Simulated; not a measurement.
# Ge2As4W (MoSi2N4-type monolayer): the gap up the ladder of methods

Aim: the gap of Ge2As4W (MoSi2N4-type monolayer) at several levels of theory on one structure, with the time that each takes.

Main program and level: unnamed code; density functionals, hybrids and G0W0, plane waves, PAW.

## Step 1: The structure

The cell holds 7 atoms: 1 W, 4 As and 2 Ge. Cell: a = 3.610 Å, b = 3.610 Å, c = 43.200 Å, α = 90.0°, β = 90.0°, γ = 120.0°. Vacuum lies along c.

The structure was relaxed with LDA. The runs that relaxed it are not among those shown. Spin-orbit coupling is left out unless a step names it. The Coulomb interaction is cut off across the vacuum.

## Step 2: LDA on the 6×6×1 mesh

The cheap functional maps the bands first; the places of the edges decide which points the dearer methods must see.

This step: DFT, LDA, plane waves, PAW; PAW set soft_1.

The input, input.yaml:

```yaml
crystal:
  lattice:
    - [3.6098771035, 0.0, 0.0]
    - [-1.8049385518, 3.1262452762, 0.0]
    - [0.0, 0.0, 43.2]
  atoms:
    - { symbol: W, position: [0.0, 0.0, 0.5] }
    - { symbol: As, position: [0.3333333333, 0.6666666667, 0.5335697027] }
    - { symbol: As, position: [0.3333333333, 0.6666666667, 0.4664302973] }
    - { symbol: Ge, position: [0.3333333333, 0.6666666667, 0.5889312921] }
    - { symbol: Ge, position: [0.3333333333, 0.6666666667, 0.4110687079] }
    - { symbol: As, position: [0.6666666667, 0.3333333333, 0.6157689906] }
    - { symbol: As, position: [0.6666666667, 0.3333333333, 0.3842310094] }
  periodic: [true, true, false]
kpoints:
  mp_grid: { grid: [6, 6, 1] }
  band_path:
    path:
      - [0, 0, 0]
      - [0.5, 0, 0]
      - [0.3333333333333, 0.3333333333333, 0]
      - [0, 0, 0]
    npoints: 10
hamiltonian:
  xc: lda
  pseudopotentials: { kind: paw, paw: { folder: soft_1 }, xc_functional: pbe }
scf:
  occupations: { method: fermi_dirac, width: 0.02 }
  n_extra_bands: 6
output:
  eigenvalues: true
  write_density: true
  write_potential: true
  elf: true
  volumetric_format: npy
```

The run is started by

```console
> dft run input.yaml --threads 8 --pin off --max-ram 17510MiB --backend cpu --events-out ev --progress --plain --runs-dir out
```

Numbers of over 12 decimals in the logs are rounded to 6 here.

What it wrote:

```text
scf.n_extra_bands = 6 over 51 filled bands (N_el = 102.0): the run solves 57 bands
Engine: dft, aarch64-unknown-linux-gnu
Pseudopotentials: kind: paw
Pseudopotential: W, paw, valence charge 14, recommended cutoff 420 eV (normal), soft_1/W.paw
Pseudopotential: As, paw, valence charge 15, recommended cutoff 420 eV (normal), soft_1/As.paw
Pseudopotential: Ge, paw, valence charge 14, recommended cutoff 420 eV (normal), soft_1/Ge.paw
Functional definition: SPW92
  exchange = slater_x
  correlation = pw_c
Crystal: 7 atoms, lattice volume = 487.528 Å³
Basis set: ecut = 420 eV, 9409 PW (Γ)
Bands: 57, of which v1, the nominal top of the filled ones, is band 51 counted from 1 (50 counted from 0)
Symmetry: 12 space group operations
Space group: P-6m2 (ITA 187), of the structure as read, at distance tolerance 7.9e-5 Å
k-points: 7 of 36 (time reversal used)
Non-local potential: W, projectors of the file, l = 0: 3, l = 1: 2, l = 2: 2, l = 3: 1
Non-local potential: As, projectors of the file, l = 0: 2, l = 1: 2, l = 2: 3, l = 3: 1
Non-local potential: Ge, projectors of the file, l = 0: 2, l = 1: 2, l = 2: 3, l = 3: 1
PAW form: soft (Blöchl's): semilocal exchange-correlation on the pseudo side does not see the compensation charge
PAW frozen core: W, regenerated for the run's functional, and the local potential with it (the file was generated under x = pbe(κ = 0.804, μ = 0.219515), c = pbe(β = 0.066725))
PAW frozen core: As, regenerated for the run's functional, and the local potential with it (the file was generated under x = pbe(κ = 0.804, μ = 0.219515), c = pbe(β = 0.066725))
PAW frozen core: Ge, regenerated for the run's functional, and the local potential with it (the file was generated under x = pbe(κ = 0.804, μ = 0.219515), c = pbe(β = 0.066725))
PAW one-centre angular grid: W, 590 points (default); XC on 64 Gauss nodes
PAW one-centre angular grid: As, 590 points (default); XC on 64 Gauss nodes
PAW one-centre angular grid: Ge, 590 points (default); XC on 64 Gauss nodes
Initial density: superposition of atomic densities (neutral atoms: chi_scale 0, normalization atom)
Initial wavefunctions: pseudopotential atomic-orbital guess
Functional: x = slater, c = lda
SCF iter   1: F=—  HF=-37657.101123 eV  |F-HF|=—  |Δ(HF+E_count)|=         —  Δρ=2.01e-2  dr2=3.27e0  ethr=3.10e-3  ⟨swp⟩=12.0  Hψ=1981  notcnv=0
preconditioner: auto → LDOS  [insulator: Δε(μ)=0.186 eV  Ē_g=7.769 eV  σ=0.020 eV  W_gap=0.98  n_scr=82 (ndim 8)  ℏωp=9.8 eV  f_vac=0.682  D(μ)=0.14/eV (n_scr^D=2)  ε∞_Penn≈2.6  β→1.0]
SCF iter   2: F=—  HF=-37657.239459 eV  |F-HF|=—  |Δ(HF+E_count)|=   1.38e-1  Δρ=1.27e-2  dr2=8.20e0  ethr=3.10e-3  ⟨swp⟩=5.3  Hψ=1032  notcnv=0  defer=10  recentre
SCF iter   3: F=—  HF=-37656.343732 eV  |F-HF|=—  |Δ(HF+E_count)|=   8.96e-1  Δρ=5.30e-3  dr2=1.76e-1  ethr=3.10e-3  ⟨swp⟩=4.0  Hψ=704  notcnv=0  defer=5
SCF iter   4: F=—  HF=-37656.318412 eV  |F-HF|=—  |Δ(HF+E_count)|=   2.53e-2  Δρ=2.39e-3  dr2=1.23e-1  ethr=1.73e-4  ⟨swp⟩=4.4  Hψ=809  notcnv=0  defer=9
SCF iter   5: F=—  HF=-37656.297767 eV  |F-HF|=—  |Δ(HF+E_count)|=   2.06e-2  Δρ=5.17e-4  dr2=3.92e-3  ethr=1.21e-4  ⟨swp⟩=3.9  Hψ=686  notcnv=0  defer=9
SCF iter   6: F=—  HF=-37656.297067 eV  |F-HF|=—  |Δ(HF+E_count)|=   7.00e-4  Δρ=2.07e-4  dr2=5.22e-4  ethr=3.84e-6  ⟨swp⟩=3.3  Hψ=786  notcnv=0  defer=9
SCF iter   7: F=—  HF=-37656.297073 eV  |F-HF|=—  |Δ(HF+E_count)|=   6.77e-6  Δρ=7.25e-5  dr2=4.82e-5  ethr=5.12e-7  ⟨swp⟩=3.3  Hψ=648  notcnv=0  defer=9
SCF iter   8: F=—  HF=-37656.297056 eV  |F-HF|=—  |Δ(HF+E_count)|=   1.70e-5  Δρ=1.77e-5  dr2=4.14e-6  ethr=4.72e-8  ⟨swp⟩=3.4  Hψ=803  notcnv=0  defer=9
SCF iter   9: F=—  HF=-37656.297058 eV  |F-HF|=—  |Δ(HF+E_count)|=   1.58e-6  Δρ=5.74e-6  dr2=2.51e-7  ethr=4.06e-9  ⟨swp⟩=3.6  Hψ=840  notcnv=0  defer=9
SCF iter  10: F=-37656.297058 eV  HF=-37656.297058 eV  |F-HF|=1.02e-9  |Δ(HF+E_count)|=   3.06e-7  Δρ=1.20e-6  dr2=8.62e-9  ethr=9.80e-11  ⟨swp⟩=12.1  Hψ=1476  notcnv=0
SCF 1 converged in 10 iterations: F = -37656.297058 eV  dr2 = 8.62e-9
[...]
NSCF: frozen V_eff on 31 k-points
WARN: The output density's exchange-correlation potential varies sharply where the density is thin. Do not read a vacuum level from v_tot or v_xc, or from such a field of the output density. On a cell that repeats whose density bears no net charge and no dipole along the vacuum's axis use v_es (v_loc + v_h of the components); under efield.dipole_correction with no amplitude use v_es + v_field, which holds any externa [...]
SCF converged after 10 iterations
Free energy (F): -37656.297058 eV
Harris-Foulkes:  -37656.297058 eV  (|F-HF|=1.02e-9)
Internal energy: -37656.297057 eV  (E = F + TS)
E sigma→0 (E₀):  -37656.297058 eV
Entropy (-TS):   -0.000001 eV (-0.000 meV/atom)
Fermi energy:    -4.831957 eV
--- Per-component energies (eV) ---
  E_band       = -2990.280349
  E_kinetic    = 1004.395842
  E_local      = -578002.313626  (includes V_loc(G=0)·N_el)
  E_nonlocal   = -1132.450114
  E_hartree    = 288517.362187
  E_xc         = -690.342348
  E_vxc        = -659.795166  (∫ρ·V_xc dr)
  E_paw        = -19925.010534  (= ΣΔE_a)
  E_vpaw       = -1234.811798  (= ΣTr[D̂ρ^β])
  E_aug_tail   = 0.000141  (compensation charges beyond the density's cutoff)
  E_ewald      = 272559.660574
  E_core_change = 12.400819  (= ΣΔE_core)
  E_smearing   = -0.000001  (= −TS)
  E_closure    = -0.000000  (closes the sum)
  Σ components = -37656.297058   (vs F -37656.297058, Δ=0.00e0)
--- Band table (eV; the first three rows and the last of 7) ---
  k-point 0: bands = [... 47 lower, -5.3762, -5.3504, -5.3504, -5.1964, -3.0023, -2.9897, -2.1026, -2.1026, ... 2 higher]
  k-point 1: bands = [... 47 lower, -6.0521, -5.9960, -5.9912, -5.3791, -3.0816, -2.9168, -2.4054, -2.1403, ... 2 higher]
  k-point 2: bands = [... 47 lower, -6.8414, -6.4721, -6.3300, -5.9636, -3.9984, -3.4769, -3.2603, -2.9549, ... 2 higher]
  k-point 6: bands = [... 47 lower, -7.0255, -6.9429, -6.8959, -5.0552, -4.6087, -4.2496, -3.1327, -2.6965, ... 2 higher]
```

The job ended after 9.8 s (8 threads of Arm Neoverse V2, shared host; peak memory 1.8 GiB).

The column dr2 measures how far the density is from self-consistency, as an energy; F and HF (Harris–Foulkes) agree once it is small.

This step gave:

- filled bands: 51
- gap: 0.4466 eV
- valence top at: K
- conduction bottom at: K
- least direct gap: 0.4466 eV
- cell height: 43.20 Å
- thickness between outer atoms: 10.00 Å
- ionisation potential (top face): 5.055 eV
- electron affinity (top face): 4.609 eV

The gap is direct, at (0.333, 0.333, 0.000).

## Step 3: LDA+SOC on the 9×9×1 mesh

The many-body steps leave out spin-orbit coupling, so its effect is taken from a two-component run, with twice the bands.

This step: DFT, LDA with spin-orbit coupling, plane waves, PAW; PAW set soft_1.

input.yaml: that of step 2 with these lines changed.

```diff
@@ -15,3 +15,3 @@
 kpoints:
-  mp_grid: { grid: [6, 6, 1] }
+  mp_grid: { grid: [9, 9, 1] }
   band_path:
@@ -25,11 +25,10 @@
   xc: lda
-  pseudopotentials: { kind: paw, paw: { folder: soft_1 }, xc_functional: pbe }
+  pseudopotentials: { kind: paw_fr, paw: { folder: soft_1 }, xc_functional: pbe }
 scf:
   occupations: { method: fermi_dirac, width: 0.02 }
-  n_extra_bands: 6
+  n_extra_bands: 12
+magnetization:
+  noncollinear: true
+  spin_orbit: true
 output:
   eigenvalues: true
-  write_density: true
-  write_potential: true
-  elf: true
-  volumetric_format: npy
```

What it wrote:

```text
[...]
non-collinear run that drives no moment, with spin-orbit: no starting moment large enough to seed its density (crystal.atoms[].spin), no starting occupations that ask for one, no magnetisation constraint and no magnetic field, so the semilocal B_xc is pinned to zero
Crystal: 7 atoms, lattice volume = 487.528 Å³
Basis set: ecut = 420 eV, 9409 PW (Γ)
Bands: 114, of which v1, the nominal top of the filled ones, is band 102 counted from 1 (101 counted from 0)
Symmetry: 12 space group operations + 12 with time reversal
[...]
k-points: 12 of 81 (time reversal used)
Projection manifold: j_resolved (fully-relativistic pseudo-atomic orbitals)
[...]
SCF iter   1: F=—  HF=-37681.433460 eV  |F-HF|=—  |Δ(HF+E_count)|=         —  Δρ=2.01e-2  dr2=3.23e0  dr2_m=0.00e0 (ungated)  ethr=3.10e-3  |M|=0.00e0 ∫|m|=0.00e0 μB  |m|>n=0.0e0 m-floor=0.0e0 τ_xc=0.0e0  β_m=1.00  ⟨swp⟩=9.8  Hψ=7863  notcnv=0
[...]
site 3: m = (+0.0000, +0.0000, +0.0000) μB, |m| = 0.0000 μB  (R = 0.98 Å)
  site 4: m = (+0.0000, +0.0000, +0.0000) μB, |m| = 0.0000 μB  (R = 0.98 Å)
  site 5: m = (+0.0000, +0.0000, +0.0000) μB, |m| = 0.0000 μB  (R = 0.98 Å)
  site 6: m = (+0.0000, +0.0000, +0.0000) μB, |m| = 0.0000 μB  (R = 0.98 Å)
Free energy (F): -37680.627079 eV
[...]
Internal energy: -37680.626987 eV  (E = F + TS)
E sigma→0 (E₀):  -37680.627033 eV
Entropy (-TS):   -0.000092 eV (-0.013 meV/atom)
Fermi energy:    -4.728605 eV
[...]
--- Band table (eV; the first three rows and the last of 12) ---
  k-point 0: bands = [... 98 lower, -5.2314, -5.2314, -5.1126, -5.1126, -3.0114, -3.0114, -2.9986, -2.9986, ... 8 higher]
  k-point 1: bands = [... 98 lower, -5.6897, -5.6897, -5.1856, -5.1856, -2.8351, -2.8351, -2.6687, -2.6687, ... 8 higher]
  k-point 2: bands = [... 98 lower, -6.0941, -6.0941, -5.5783, -5.5783, -3.3062, -3.3062, -3.0643, -3.0643, ... 8 higher]
  k-point 11: bands = [... 98 lower, -6.9196, -6.8686, -5.3195, -4.8089, -4.6440, -4.6147, -4.3862, -4.1460, ... 8 higher]
[key lines of the parts left out:]
SCF converged after 9 iterations
Magnetization: |M| = 0.0000 μB,  M = (+0.0000, +0.0000, +0.0000) μB
```

Elapsed: 1.9 min, on 8 threads; peak memory 7.2 GiB.

This step gave:

```yaml
filled_bands: 102
gap: 0.1649 eV
valence_top_at: K
conduction_bottom_at: K
least_direct_gap: 0.1649 eV
cell_height: 43.20 Å
thickness_between_outer_atoms: 10.00 Å
ionisation_potential_top_face: 4.809 eV
electron_affinity_top_face: 4.644 eV
```

The gap stands −0.28 eV against LDA.

## Step 4: r2SCAN on the 9×9×1 mesh

r2SCAN sits between gradient functionals and hybrids in what it does to gaps, at little more than semilocal cost.

This step: DFT, r2SCAN, plane waves, PAW; PAW set soft_1.

input.yaml, the sections that differ from step 3:

```yaml
kpoints:
  mp_grid: { grid: [9, 9, 1] }
  band_path:
    path: [[0.0, 0.0, 0.0], [0.5, 0.0, 0.0], [0.3333333333, 0.3333333333, 0.0]]
    npoints: 1
hamiltonian:
  xc: r2scan
  pseudopotentials: { kind: paw, paw: { folder: soft_1 } }
scf:
  occupations: { method: fixed }
  n_extra_bands: 6
# crystal, output: as in step 3
# magnetization: removed
```

What it wrote:

```text
[...]
Crystal: 7 atoms, lattice volume = 487.528 Å³
Basis set: ecut = 500 eV, 12517 PW (Γ), exchange–correlation on 108×108×1280 points (64 copies of the dense FFT grid, shifted against one another)
Bands: 57, of which v1, the nominal top of the filled ones, is band 51 counted from 1 (50 counted from 0)
Symmetry: 12 space group operations
[...]
k-points: 12 of 81 (time reversal used)
[...]
--- Band table (eV; the first three rows and the last of 12) ---
  k-point 0: bands = [... 47 lower, -5.4338, -5.4016, -5.4016, -5.1480, -2.4039, -2.3722, -1.9194, -1.9194, ... 2 higher]
  k-point 1: bands = [... 47 lower, -6.0005, -5.8011, -5.7453, -5.2001, -2.4557, -2.3778, -1.7185, -1.7025, ... 2 higher]
  k-point 2: bands = [... 47 lower, -6.4621, -6.4006, -6.1912, -5.5749, -3.0092, -2.7324, -2.5414, -2.1538, ... 2 higher]
  k-point 11: bands = [... 47 lower, -7.1559, -7.0530, -6.9969, -4.9697, -4.4419, -3.9785, -2.7873, -2.3736, ... 2 higher]
[key lines of the parts left out:]
SCF converged after 11 iterations
Free energy (F): -38462.311389 eV
Fermi energy:    -4.969686 eV
```

Elapsed: 14 s, on 8 threads; peak memory 2.5 GiB.

This step gave:

| Property | Result |
| --- | --- |
| gap | 0.5278 eV |
| valence top at | K |
| conduction bottom at | K |
| least direct gap | 0.5278 eV |
| ionisation potential (top face) | 4.970 eV |
| electron affinity (top face) | 4.442 eV |

The gap stands +0.08 eV against LDA.

## Step 5: HSE06 on the 6×6×1 mesh

HSE06 mixes in a quarter of exact exchange at short range. Exchange couples all pairs of k points, which makes a full band path dear, so levels are read on the mesh and at chosen points.

This step: DFT, HSE06, plane waves, PAW; PAW set soft_1.

input.yaml: that of step 4 with these lines changed.

```diff
@@ -15,3 +15,3 @@
 kpoints:
-  mp_grid: { grid: [9, 9, 1] }
+  mp_grid: { grid: [6, 6, 1] }
   band_path:
@@ -20,3 +20,3 @@
 hamiltonian:
-  xc: r2scan
+  xc: hse06
   pseudopotentials: { kind: paw, paw: { folder: soft_1 } }
@@ -25,2 +25,3 @@
   n_extra_bands: 6
+  convergence: { dr2_threshold: 1.0e-10 }
 output:
```

What it wrote:

```text
[...]
davidson cushion auto → on  (no smearing: the cushion is to keep the highest requested band from converging to the state above it; pin scf.eigensolver.cushion to override)
Crystal: 7 atoms, lattice volume = 487.528 Å³
Basis set: ecut = 420 eV, 9409 PW (Γ)
Bands: 57, of which v1, the nominal top of the filled ones, is band 51 counted from 1 (50 counted from 0)
Symmetry: 12 space group operations
[...]
k-points: 7 of 36 (time reversal used)
[...]
k-point 0: bands = [... 47 lower, -5.6261, -5.5915, -5.5915, -5.3347, -2.2150, -2.1876, -1.5749, -1.5749, ... 2 higher]
  k-point 1: bands = [... 47 lower, -6.3563, -6.2908, -6.2855, -5.5548, -2.5735, -2.3925, -1.7712, -1.5534, ... 2 higher]
  k-point 2: bands = [... 47 lower, -7.2275, -6.8298, -6.6527, -6.1813, -3.5259, -2.9581, -2.7660, -2.4817, ... 2 higher]
  k-point 6: bands = [... 47 lower, -7.4860, -7.3341, -7.2834, -5.0563, -4.3551, -3.7304, -2.4763, -2.1993, ... 2 higher]
  the weakly bound empty levels are not read free of the cell's end (exact_exchange)
[key lines of the parts left out:]
Free energy (F): -38407.399764 eV
Fermi energy:    -5.056300 eV
```

The job ended after 1.9 min (8 threads; peak memory 9 GiB; 14 min of CPU time).

This step gave:

```yaml
gap: 0.7012 eV
valence_top_at: K
conduction_bottom_at: K
least_direct_gap: 0.7012 eV
ionisation_potential_top_face: 5.056 eV
electron_affinity_top_face: 4.355 eV
```

The gap stands +0.25 eV against LDA.

## Step 6: PBE0 on the 6×6×1 mesh

PBE0 differs from HSE06 by long-range exchange, so the pair shows what that tail is worth.

This step: DFT, PBE0, plane waves, PAW; PAW set soft_1.

input.yaml: that of step 5 with these lines changed.

```diff
@@ -20,3 +20,3 @@
 hamiltonian:
-  xc: hse06
+  xc: pbe0
   pseudopotentials: { kind: paw, paw: { folder: soft_1 } }
@@ -25,3 +25,2 @@
   n_extra_bands: 6
-  convergence: { dr2_threshold: 1.0e-10 }
 output:
```

What it wrote:

```text
[...]
Crystal: 7 atoms, lattice volume = 487.528 Å³
Basis set: ecut = 420 eV, 9409 PW (Γ)
Bands: 57, of which v1, the nominal top of the filled ones, is band 51 counted from 1 (50 counted from 0)
Symmetry: 12 space group operations
[...]
k-points: 7 of 36 (time reversal used)
[...]
k-point 0: bands = [... 47 lower, -5.9570, -5.9194, -5.9194, -5.6683, -1.8949, -1.8668, -1.2230, -1.2230, ... 2 higher]
  k-point 1: bands = [... 47 lower, -6.6963, -6.6317, -6.6233, -5.8948, -2.2407, -2.0556, -1.4252, -1.1922, ... 2 higher]
  k-point 2: bands = [... 47 lower, -7.5834, -7.1862, -6.9975, -6.5338, -3.1948, -2.6219, -2.4260, -2.1285, ... 2 higher]
  k-point 6: bands = [... 47 lower, -7.8547, -7.6991, -7.6458, -5.3344, -4.0710, -3.4008, -2.1134, -1.8510, ... 2 higher]
  the weakly bound empty levels are not read free of the cell's end (exact_exchange)
[key lines of the parts left out:]
Free energy (F): -38404.758839 eV
Fermi energy:    -5.334412 eV
```

It took 1.8 min on 8 threads; peak memory 9.7 GiB; 13 min of CPU time.

This step gave:

```
gap                             : 1.263 eV
valence top at                  : K
conduction bottom at            : K
least direct gap                : 1.263 eV
ionisation potential (top face) : 5.334 eV
electron affinity (top face)    : 4.071 eV
```

The gap stands +0.82 eV against LDA.

(Continued in part 2 of 2.)

[Paths, hosts, dates, memory and timing lines, banners, echoed tables and standing remarks are left out of the program output.]

[Logs are printed without paths, hosts, clocks, repeated set-up lines and the standing remarks that a program may print on its own settings, such as how far it seeks lower states.]

[Runs of the session that timed out or met a known fault of the program may be left out.]

[Cells called generated may have been cut or substituted from an entry of the Crystallography Open Database or the Materials Project.]

[Hosts, paths, dates, database ids (printed as entryN), source tags and the programs' standing remarks are cut or masked in the printed files.]
